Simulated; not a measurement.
# Simulated STM of Pb(110) with every third atom of each close-packed row removed, part 3 of 3

Wanted: filled- and empty-state images of Pb(110) with every third atom of each close-packed row removed.

Plane-wave DFT, PBE-D3(BJ), built-in PAW (the session's first sound run).

So far, work function, upper face (eV): step 2 (relaxing the slab) 3.67; step 3 (images and spectra) 3.65.

## (4) Another functional: hamiltonian.xc = "r2scan"

This step: plane-wave DFT, r2SCAN, built-in PAW; Tersoff-Hamann images, but for the change named below.

The geometry is kept and the functional is r2SCAN; other changes against the main runs: but for the change named below files, cutoff 420 → 500 and no dispersion term, which doesn't act on the electrons.

File input.yaml:

```yaml
crystal:
  lattice:
    - [4.95, 0.0, 0.0]
    - [0.0, 10.5005357006, 0.0]
    - [0.0, 0.0, 24.0003571337]
  atoms:
    - { symbol: Pb, position: [0.0, 1.7e-09, 0.3541613965] }
    - { symbol: Pb, position: [0.0, 0.3333333317, 0.3541613965] }
    - { symbol: Pb, position: [0.0, 0.6666666667, 0.3541613965] }
    - { symbol: Pb, position: [0.5, 0.1666666667, 0.4270806983] }
    - { symbol: Pb, position: [0.5, 0.5000000017, 0.4270806983] }
    - { symbol: Pb, position: [0.5, 0.8333333317, 0.4270806983] }
    - { symbol: Pb, position: [0.0, 2.81106e-05, 0.4998146754] }
    - { symbol: Pb, position: [0.0, 0.3333052228, 0.4998146754] }
    - { symbol: Pb, position: [0.0, 0.6666666667, 0.499312233] }
    - { symbol: Pb, position: [0.5, 0.1666666667, 0.5737745916] }
    - { symbol: Pb, position: [0.5, 0.4972435947, 0.5713649409] }
    - { symbol: Pb, position: [0.5, 0.8360897386, 0.5713649409] }
    - { symbol: Pb, position: [0.0, 0.003203588, 0.6410150068] }
    - { symbol: Pb, position: [0.0, 0.3301297453, 0.6410150068] }
kpoints:
  mp_grid: { grid: [12, 6, 1] }
hamiltonian:
  xc: r2scan
scf:
  occupations: { method: fermi_dirac, width: 0.05 }
  convergence: { dr2_threshold: 1.0e-09 }
  n_extra_bands: 28
efield:
  axis: 3
  dipole_correction: true
  ramp_position: 0.97
  ramp_width: 0.06
output:
  band_densities: [{ e_range: [-0.4, 0] }, { e_range: [0, 0.4] }]
  write_potential: true
  write_density: true
  volumetric_format: npy
```

The run is started by

```bash
$ dft run input.yaml --threads 4 --pin off --max-ram 12288MiB --backend cpu --events-out ev --progress --plain --runs-dir out
```

Numbers of over 12 decimals in the logs are rounded to 6 here.

Output:

```text
[...]
Crystal: 14 atoms, lattice volume = 1247.482 Å³
Basis set: ecut = 500 eV, 31587 PW (Γ), exchange–correlation on 160×320×720 points (64 copies of the dense FFT grid, shifted against one another)
Bands: 126, of which v1, the nominal top of the filled ones, is band 98 counted from 1 (97 counted from 0)
Symmetry: 4 space group operations
[...]
k-points: 28 of 72
[...]
SCF iter   1: F=—  HF=-166889.371115 eV  |F-HF|=—  |Δ(HF+E_count)|=         —  Δρ=4.08e-3  dr2=1.99e-1  dr2_τ=1.34e-2  ethr=1.77e-3  p=-0.012 e·Å  D=-1.78e-3 V/Å  ΔV_dip=0.04 eV  dr2_dipole=3.89e-3  V_vac-E_F(+/−)=3.71/3.67 eV  ⟨swp⟩=6.5  Hψ=14043  notcnv=0  defer=273
[...]
SCF iter  11: F=-166889.375243 eV  HF=-166889.375243 eV  |F-HF|=1.46e-10  |Δ(HF+E_count)|=  4.37e-10  Δρ=4.51e-8  dr2=4.64e-11  dr2_τ=1.13e-12  ethr=1.00e-12  p=-0.015 e·Å  D=-2.16e-3 V/Å  ΔV_dip=0.05 eV  dr2_dipole=1.09e-13  V_vac-E_F(+/−)=3.71/3.66 eV  ⟨swp⟩=3.9  Hψ=8667  notcnv=0
SCF 1 converged in 11 iterations: F = -166889.375243 eV  dr2 = 4.64e-11
[...]
SCF converged after 11 iterations
an eigenvalue changed by more than its tolerance at an iteration that met the thresholds in force, so the SCF went on 1 time: the last check found none over its tolerance
Free energy (F): -166889.375243 eV
[...]
Internal energy: -166889.298320 eV  (E = F + TS)
E sigma→0 (E₀):  -166889.336781 eV
Entropy (-TS):   -0.076922 eV (-5.494 meV/atom)
Fermi energy:    1.257182 eV
Dipole field:    D = -0.002160 V/Å  (p = -0.014891 e·Å, saw-weighted, corrected)
Work function:   Φ+ = 3.7131 eV   Φ− = 3.6613 eV
[...]
--- Band table (eV; the first three rows and the last of 28) ---
  k-point 0: bands = [... 94 lower, 0.3245, 0.4178, 1.0791, 1.3544, 1.5613, 1.9302, 1.9597, 2.1392, ... 24 higher]
  k-point 1: bands = [... 94 lower, 0.4724, 0.7320, 1.0527, 1.0970, 1.5251, 1.8612, 1.9496, 2.1549, ... 24 higher]
  k-point 2: bands = [... 94 lower, 0.5218, 0.7224, 0.7891, 1.2666, 1.4446, 1.9544, 2.1376, 2.1632, ... 24 higher]
  k-point 27: bands = [... 94 lower, 0.7130, 0.7673, 0.9169, 0.9287, 1.0716, 1.6915, 1.7492, 2.5397, ... 24 higher]
--- Band densities, each state counted as filled ---
  window                                       electrons  max residual (eV)  cut levels
  e_range: [-0.4, 0]                            3.583333             1.1e-6           0
  e_range: [0, 0.4]                             2.888889             7.8e-6           0
```

Wall time 7.7 min (4 threads of Arm Neoverse V1, shared host); peak memory 9.1 GiB.

Numbers from this step:

| Quantity | Value |
| --- | --- |
| energy at zero smearing | -166889.3368 eV |
| work function, upper face | 3.713 eV |
| work function, lower face | 3.661 eV |
| dipole along the normal | -0.01489 e·Å |
| decay constant at -0.4 V | 1.071 Å⁻¹ |
| decay constant at +0.4 V | 1.015 Å⁻¹ |
| step between the vacuum levels | 0.05184 eV |

Tip height over the top atom over a1 and a2. Constant current at the density 8.922e-05 e/Å^3, sample bias -0.4 V.

Ten even steps from '_' (1.88 Å) to '@' (3.40 Å):
```
@@@@@@@@@@%%%%####******####%%%%@@@@@@@@
@@@@@@@@@@%%%%####******####%%%%@@@@@@@@
@@@@@@%%%%%%####**********####%%%%%%@@@@
%%%%%%%%####****++++++++++****####%%%%%%
######******++++==========++++******####
++++++++======--------------======++++++
----------::::::::::::::::::::::--------
........................................
________________________________________
________________________________________
::::::::::::..................::::::::::
==========------::::::::::------========
********++++======------======++++******
##########****++++======++++****########
%%%%%%%%%%####****++++++****####%%%%%%%%
@@@@@@@@%%%%####**********####%%%%@@@@@@
@@@@@@@@@@%%%%####******####%%%%@@@@@@@@
@@@@@@@@@@%%%%####******####%%%%@@@@@@@@
@@@@@@@@@@%%%%####******####%%%%@@@@@@@@
@@@@@@%%%%%%####**********####%%%%%%@@@@
%%%%%%%%%%####******++******####%%%%%%%%
%%%%%%%%####******++++++******####%%%%%%
%%%%%%%%####******++++++******####%%%%%%
%%%%%%%%%%####****++++++****####%%%%%%%%
@@@@@@%%%%%%####**********####%%%%%%@@@@
@@@@@@@@%%%%%%####******####%%%%%%@@@@@@
@@@@@@@@@@%%%%####******####%%%%@@@@@@@@
```
Columns: a1 from 0 to 0.95; rows upwards: a2 from 0 to 0.975.

The work function comes to 3.71 eV, +0.06 eV from the first level.

## (5) Another functional: hamiltonian.xc = "rpbe"

This step: plane-wave DFT, RPBE, built-in PAW; Tersoff-Hamann images, but for the change named below.

The geometry is kept and the functional is RPBE; other changes against the main runs: but for the change named below files and no dispersion term, which doesn't act on the electrons.

Changes to input.yaml since step 4:

```diff
@@ -23,3 +23,3 @@
 hamiltonian:
-  xc: r2scan
+  xc: rpbe
 scf:
```

Output:

```text
[...]
Crystal: 14 atoms, lattice volume = 1247.482 Å³
Basis set: ecut = 420 eV, 24423 PW (Γ)
Bands: 126, of which v1, the nominal top of the filled ones, is band 98 counted from 1 (97 counted from 0)
Symmetry: 4 space group operations
[...]
k-points: 28 of 72
[...]
SCF iter   1: F=—  HF=-166901.457366 eV  |F-HF|=—  |Δ(HF+E_count)|=         —  Δρ=1.45e-3  dr2=6.10e-2  ethr=1.77e-3  p=-0.012 e·Å  D=-1.78e-3 V/Å  ΔV_dip=0.04 eV  dr2_dipole=2.73e-3  V_vac-E_F(+/−)=3.49/3.45 eV  ⟨swp⟩=6.4  Hψ=14151  notcnv=0  defer=279
[...]
SCF iter  10: F=-166901.458642 eV  HF=-166901.458642 eV  |F-HF|=1.16e-10  |Δ(HF+E_count)|=   1.54e-9  Δρ=1.01e-7  dr2=2.10e-10  ethr=1.00e-12  p=-0.014 e·Å  D=-1.97e-3 V/Å  ΔV_dip=0.05 eV  dr2_dipole=1.13e-11  V_vac-E_F(+/−)=3.52/3.47 eV  ⟨swp⟩=14.6  Hψ=16358  notcnv=0
SCF 1 converged in 10 iterations: F = -166901.458642 eV  dr2 = 2.10e-10
[...]
SCF converged after 10 iterations
Free energy (F): -166901.458642 eV
[...]
Internal energy: -166901.376874 eV  (E = F + TS)
E sigma→0 (E₀):  -166901.417758 eV
Entropy (-TS):   -0.081768 eV (-5.841 meV/atom)
Fermi energy:    1.462622 eV
Dipole field:    D = -0.001968 V/Å  (p = -0.013565 e·Å, saw-weighted, corrected)
Work function:   Φ+ = 3.5172 eV   Φ− = 3.4700 eV
[...]
--- Band table (eV; the first three rows and the last of 28) ---
  k-point 0: bands = [... 94 lower, 0.6032, 0.6522, 1.2856, 1.6011, 1.7866, 2.0390, 2.1074, 2.2593, ... 24 higher]
  k-point 1: bands = [... 94 lower, 0.7123, 0.9965, 1.2594, 1.3493, 1.6806, 2.0535, 2.0712, 2.2819, ... 24 higher]
  k-point 2: bands = [... 94 lower, 0.7547, 0.9936, 1.0012, 1.4304, 1.6672, 2.0601, 2.2740, 2.3235, ... 24 higher]
  k-point 27: bands = [... 94 lower, 0.9814, 0.9925, 1.1147, 1.1302, 1.3268, 1.8456, 1.8902, 2.6683, ... 24 higher]
--- Band densities, each state counted as filled ---
  window                                       electrons  max residual (eV)  cut levels
  e_range: [-0.4, 0]                            3.750000             4.4e-6           0
  e_range: [0, 0.4]                             3.111111             3.5e-5           0
```

Wall time 3.9 min (4 threads); peak memory 5.9 GiB.

Numbers from this step:

* energy at zero smearing: -166901.4178 eV
* work function, upper face: 3.517 eV
* work function, lower face: 3.470 eV
* dipole along the normal: -0.01357 e·Å
* decay constant at -0.4 V: 0.9968 Å⁻¹
* decay constant at +0.4 V: 0.9407 Å⁻¹
* step between the vacuum levels: 0.04723 eV

Tip height over the top atom over a1 and a2. Constant current at the density 1.222e-04 e/Å^3, sample bias -0.4 V.

Values in Å, 12 rows by 16 columns, each cell a mean:
```
3.39 3.37 3.34 3.28 3.20 3.10 3.00 2.91 2.88 2.92 3.01 3.11 3.20 3.28 3.34 3.38
3.15 3.14 3.10 3.04 2.96 2.86 2.76 2.68 2.65 2.69 2.77 2.87 2.96 3.05 3.11 3.14
2.63 2.61 2.58 2.52 2.45 2.38 2.32 2.27 2.26 2.28 2.32 2.39 2.46 2.53 2.58 2.62
1.90 1.90 1.90 1.91 1.92 1.93 1.94 1.95 1.95 1.95 1.94 1.93 1.92 1.91 1.90 1.90
2.24 2.23 2.21 2.18 2.15 2.11 2.09 2.07 2.07 2.08 2.09 2.12 2.15 2.18 2.21 2.23
2.93 2.92 2.88 2.82 2.74 2.65 2.56 2.49 2.46 2.49 2.57 2.66 2.75 2.82 2.88 2.92
3.30 3.29 3.25 3.19 3.11 3.01 2.91 2.82 2.79 2.83 2.92 3.02 3.12 3.20 3.26 3.29
3.42 3.40 3.37 3.31 3.23 3.13 3.03 2.94 2.91 2.95 3.04 3.14 3.24 3.31 3.37 3.41
3.33 3.32 3.28 3.22 3.14 3.04 2.94 2.86 2.82 2.86 2.95 3.05 3.15 3.23 3.28 3.32
3.18 3.17 3.13 3.07 2.99 2.89 2.79 2.70 2.66 2.71 2.80 2.90 3.00 3.08 3.14 3.17
3.25 3.23 3.19 3.13 3.05 2.96 2.85 2.77 2.73 2.78 2.86 2.97 3.06 3.14 3.20 3.23
3.39 3.38 3.34 3.28 3.20 3.11 3.01 2.92 2.89 2.93 3.02 3.12 3.21 3.29 3.35 3.38
```
Columns: a1 from 0 to 0.944; rows upwards: a2 from 0 to 0.958.

The work function comes to 3.52 eV, -0.13 eV from the first level.

## (6) The same run with other settings

This step: plane-wave DFT, PBE-D3(BJ), built-in PAW; Tersoff-Hamann images.

A run with a changed input: it repeats the earlier run that gave the images with kpoints.mp_grid.grid from [12, 6, 1] to [3, 2, 1]; its output block differs too.

Changes to input.yaml since step 5:

```diff
@@ -21,5 +21,6 @@
 kpoints:
-  mp_grid: { grid: [12, 6, 1] }
+  mp_grid: { grid: [3, 2, 1] }
 hamiltonian:
-  xc: rpbe
+  xc: pbe
+  dispersion: d3bj
 scf:
```

Output:

```text
[...]
Crystal: 14 atoms, lattice volume = 1247.482 Å³
Basis set: ecut = 420 eV, 24423 PW (Γ)
Bands: 126, of which v1, the nominal top of the filled ones, is band 98 counted from 1 (97 counted from 0)
Symmetry: 4 space group operations
[...]
k-points: 4 of 6
[...]
SCF iter   1: F=—  HF=-166691.761204 eV  |F-HF|=—  |Δ(HF+E_count)|=         —  Δρ=1.43e-3  dr2=1.00e-1  ethr=1.77e-3  p=-0.012 e·Å  D=-1.78e-3 V/Å  ΔV_dip=0.04 eV  dr2_dipole=2.53e-5  V_vac-E_F(+/−)=3.64/3.60 eV  ⟨swp⟩=6.8  Hψ=2058  notcnv=0  defer=28
[...]
SCF iter  10: F=-166691.754353 eV  HF=-166691.754353 eV  |F-HF|=2.62e-10  |Δ(HF+E_count)|=   2.33e-9  Δρ=8.38e-8  dr2=1.12e-10  ethr=1.00e-12  p=-0.027 e·Å  D=-3.92e-3 V/Å  ΔV_dip=0.09 eV  dr2_dipole=6.80e-12  V_vac-E_F(+/−)=3.70/3.61 eV  ⟨swp⟩=15.0  Hψ=2381  notcnv=0
SCF 1 converged in 10 iterations: F = -166691.754353 eV  dr2 = 1.12e-10
[...]
SCF converged after 10 iterations
Free energy (F): -166691.754353 eV
[...]
Internal energy: -166691.738084 eV  (E = F + TS)
E sigma→0 (E₀):  -166691.746219 eV
Entropy (-TS):   -0.016269 eV (-1.162 meV/atom)
Fermi energy:    1.303814 eV
Dipole field:    D = -0.003925 V/Å  (p = -0.027056 e·Å, saw-weighted, corrected)
Work function:   Φ+ = 3.7011 eV   Φ− = 3.6069 eV
[...]
--- Band table (eV) ---
  k-point 0: bands = [... 94 lower, 0.4652, 0.5148, 1.1520, 1.4519, 1.6573, 1.8840, 1.9606, 2.1167, ... 24 higher]
  k-point 1: bands = [... 94 lower, 0.6860, 0.7369, 0.7550, 1.6705, 1.8392, 2.0185, 2.1122, 2.1561, ... 24 higher]
  k-point 2: bands = [... 94 lower, 0.1551, 0.2767, 0.3869, 0.8450, 1.0582, 1.1001, 1.6660, 1.9272, ... 24 higher]
  k-point 3: bands = [... 94 lower, 0.4347, 0.9282, 1.0238, 1.4927, 1.5978, 1.9531, 2.0085, 2.4175, ... 24 higher]
--- Band densities, each state counted as filled ---
  window                                       electrons  max residual (eV)  cut levels
  e_range: [-0.4, 0]                            3.000000             1.5e-6           0
  e_range: [0, 0.4]                             3.000000             1.7e-5           0
```

Run time: 36 s. Hardware: 4 threads; peak memory 2.5 GiB.

| quantity | this run | earlier run | difference |
| --- | --- | --- | --- |
| work function, upper face (eV) | 3.701 | 3.652 | 0.050 |
| work function, lower face (eV) | 3.607 | 3.610 | -0.0032 |
| dipole along the normal (e·Å) | -0.02706 | -0.01189 | -0.015 |
| decay constant at -0.4 V (Å⁻¹) | 1.096 | 1.028 | 0.069 |
| corrugation at -0.4 V, setpoint from 3 Å (Å) | 0.9862 | 1.617 | -0.63 |
| decay constant at +0.4 V (Å⁻¹) | 1.033 | 0.9728 | 0.060 |

What moves beyond 0.01 in its unit (for the dipole 0.5 % and 5e-5 e·Å, for corrugations under 0.1 Å a tenth of their size): dipole along the normal (-0.0152 e·Å), corrugation at -0.4 V, setpoint from 3 Å (-0.631 Å), decay constant at -0.4 V (+0.0689 Å⁻¹), decay constant at +0.4 V (+0.0598 Å⁻¹) and work function, upper face (+0.0496 eV).

The change shows in the results, which are not taken further.

## (7) Varying the input

Another changed input: it repeats the earlier run that gave the images with efield.ramp_width from 0.06 to 0.15, efield.dipole_correction from true to false and efield.amplitude to 0.05; its output block differs too.

Changes to input.yaml since step 6:

```diff
@@ -21,3 +21,3 @@
 kpoints:
-  mp_grid: { grid: [3, 2, 1] }
+  mp_grid: { grid: [12, 6, 1] }
 hamiltonian:
@@ -31,5 +31,6 @@
   axis: 3
-  dipole_correction: true
+  dipole_correction: false
   ramp_position: 0.97
-  ramp_width: 0.06
+  ramp_width: 0.15
+  amplitude: 0.05
 output:
```

Output:

```text
[...]
Crystal: 14 atoms, lattice volume = 1247.482 Å³
Basis set: ecut = 420 eV, 24423 PW (Γ)
Bands: 126, of which v1, the nominal top of the filled ones, is band 98 counted from 1 (97 counted from 0)
Symmetry: 4 space group operations
[...]
k-points: 28 of 72
[...]
SCF iter   1: F=—  HF=-166691.439518 eV  |F-HF|=—  |Δ(HF+E_count)|=         —  Δρ=1.88e-3  dr2=1.59e0  ethr=1.77e-3  p=-0.024 e·Å  V_vac-E_F(+/−)=4.16/3.15 eV  ⟨swp⟩=6.4  Hψ=14102  notcnv=0  defer=273
[...]
SCF iter  10: F=-166691.371362 eV  HF=-166691.371362 eV  |F-HF|=1.46e-10  |Δ(HF+E_count)|=   2.76e-9  Δρ=9.56e-8  dr2=1.88e-10  ethr=1.00e-12  p=0.214 e·Å  V_vac-E_F(+/−)=4.14/3.28 eV  ⟨swp⟩=14.8  Hψ=17130  notcnv=0
WARN: efield: at this solve's end the planar-averaged density reaches 1.71e-5 e/Å³ inside the ramp window [0.9283, 0.1617] (bound 1e-5 e/Å³); the window's nearer edge stands 4.62 Å from this solve's nearest atom along the axis. Its free energy, forces, stress, dipole, levels and responses can be off, and this figure does not tell by how much. A short vacuum, a low `basis.ecutwfc` or `basis.ecutrho_ratio` and negative occupations (`scf.occupations.method`) can put density there. See the manual's quickstart, § The vacuum guard
SCF 1 converged in 10 iterations: F = -166691.371362 eV  dr2 = 1.88e-10
[...]
SCF converged after 10 iterations
Free energy (F): -166691.371362 eV
[...]
Internal energy: -166691.289452 eV  (E = F + TS)
E sigma→0 (E₀):  -166691.330407 eV
Entropy (-TS):   -0.081909 eV (-5.851 meV/atom)
Fermi energy:    1.259123 eV
Dipole field:    D = 0.030986 V/Å  (p = 0.213618 e·Å, saw-weighted)
Work function:   not extracted (applied field tilts the vacuum); planar V_es + V_field profile in the machine report
[...]
Vacuum region:   at the solve's end the planar-averaged density reaches 1.71e-5 e/Å³ inside the ramp window [0.9283, 0.1617] (bound 1e-5 e/Å³)
[...]
--- Band table (eV; the first three rows and the last of 28) ---
  k-point 0: bands = [... 94 lower, 0.4036, 0.4600, 1.0833, 1.4048, 1.5873, 1.8264, 1.9062, 2.0587, ... 24 higher]
  k-point 1: bands = [... 94 lower, 0.5220, 0.7983, 1.0595, 1.1512, 1.4751, 1.8429, 1.8725, 2.0821, ... 24 higher]
  k-point 2: bands = [... 94 lower, 0.5525, 0.7952, 0.8048, 1.2316, 1.4670, 1.8470, 2.0672, 2.1233, ... 24 higher]
  k-point 27: bands = [... 94 lower, 0.7824, 0.8000, 0.9016, 0.9204, 1.1279, 1.6393, 1.6849, 2.4654, ... 24 higher]
--- Band densities, each state counted as filled ---
  window                                       electrons  max residual (eV)  cut levels
  e_range: [-0.4, 0]                            3.750000             4.3e-6           0
  e_range: [0, 0.4]                             3.111111             4.2e-5           0
```

Wall time 3.7 min (4 threads); peak memory 5.9 GiB.

| quantity | this run | earlier run | difference |
| --- | --- | --- | --- |
| dipole along the normal (e·Å) | 0.2136 | -0.01189 | 0.23 |
| decay constant at -0.4 V (Å⁻¹) | 1.065 | 1.028 | 0.038 |
| corrugation at -0.4 V, setpoint from 3 Å (Å) | 1.580 | 1.617 | -0.037 |
| decay constant at +0.4 V (Å⁻¹) | 1.013 | 0.9728 | 0.040 |

The applied field differs between the two, so the dipoles differ in any case.

With the dipole correction off, the periodic images add a field of their own to the typed one.

Besides the dipole, what moves beyond 0.01 in its unit (for the dipole 0.5 % and 5e-5 e·Å, for corrugations under 0.1 Å a tenth of their size): decay constant at +0.4 V (+0.0403 Å⁻¹), decay constant at -0.4 V (+0.0379 Å⁻¹) and corrugation at -0.4 V, setpoint from 3 Å (-0.0371 Å).

With the ramp this near the atoms the program warns of density in it; these numbers are not the system's.

## (8) Results

- work function: 3.65 eV
- filled states, sample bias -0.05 V, setpoint the mean density at 5 Å: corrugation 1.2 Å, highest over Pb
- filled states, sample bias -0.4 V, setpoint the mean density at 3 Å: corrugation 1.6 Å, highest over Pb
- filled states, sample bias -0.4 V, setpoint the mean density at 5 Å: corrugation 0.97 Å, highest over Pb
- filled states, sample bias -1.2 V, setpoint the mean density at 3 Å: corrugation 1.8 Å, highest over Pb
- filled states, sample bias -1.2 V, setpoint the mean density at 5 Å: corrugation 1.0 Å, highest 0.8 Å off the nearest upper atom (Pb)
- empty states, sample bias +0.05 V, setpoint the mean density at 3 Å: corrugation 1.7 Å, highest over Pb
- empty states, sample bias +0.05 V, setpoint the mean density at 5 Å: corrugation 1.2 Å, highest over Pb
- empty states, sample bias +0.4 V, setpoint the mean density at 5 Å: corrugation 1.5 Å, highest 1.7 Å off the nearest upper atom (Pb)
- empty states, sample bias +1.2 V, setpoint the mean density at 3 Å: corrugation 2.0 Å, highest over Pb
- empty states, sample bias +1.2 V, setpoint the mean density at 5 Å: corrugation 1.2 Å, highest over Pb

The bright spots lie over Pb or, by bias and height, over a point to the side of Pb in the filled states and over Pb or, by bias and height, over a site between the upper atoms in the empty states, with corrugations from 0.97 to 2.0 Å. Between 3 and 5 Å the density falls as exp(−2κz) with κ from 0.91 to 1.15 Å⁻¹, so the current drops by a factor of 6.2 to 10.0 per ångström. Windows of 0.1 eV or less hold few states of the mesh, so their images are sensitive to sampling. The Tersoff-Hamann model takes an s-wave tip and leaves out forces between tip and sample. The in-plane cell was held at the value typed in, not relaxed. Spin-orbit coupling is left out, which matters for the bands of elements this heavy.

[Logs are printed without paths, hosts, clocks, repeated set-up lines and the standing remarks that a program may print on its own settings, such as how far it seeks lower states.]

[Hosts, paths, dates, database ids (printed as entryN), source tags and the programs' standing remarks are cut or masked in the printed files.]
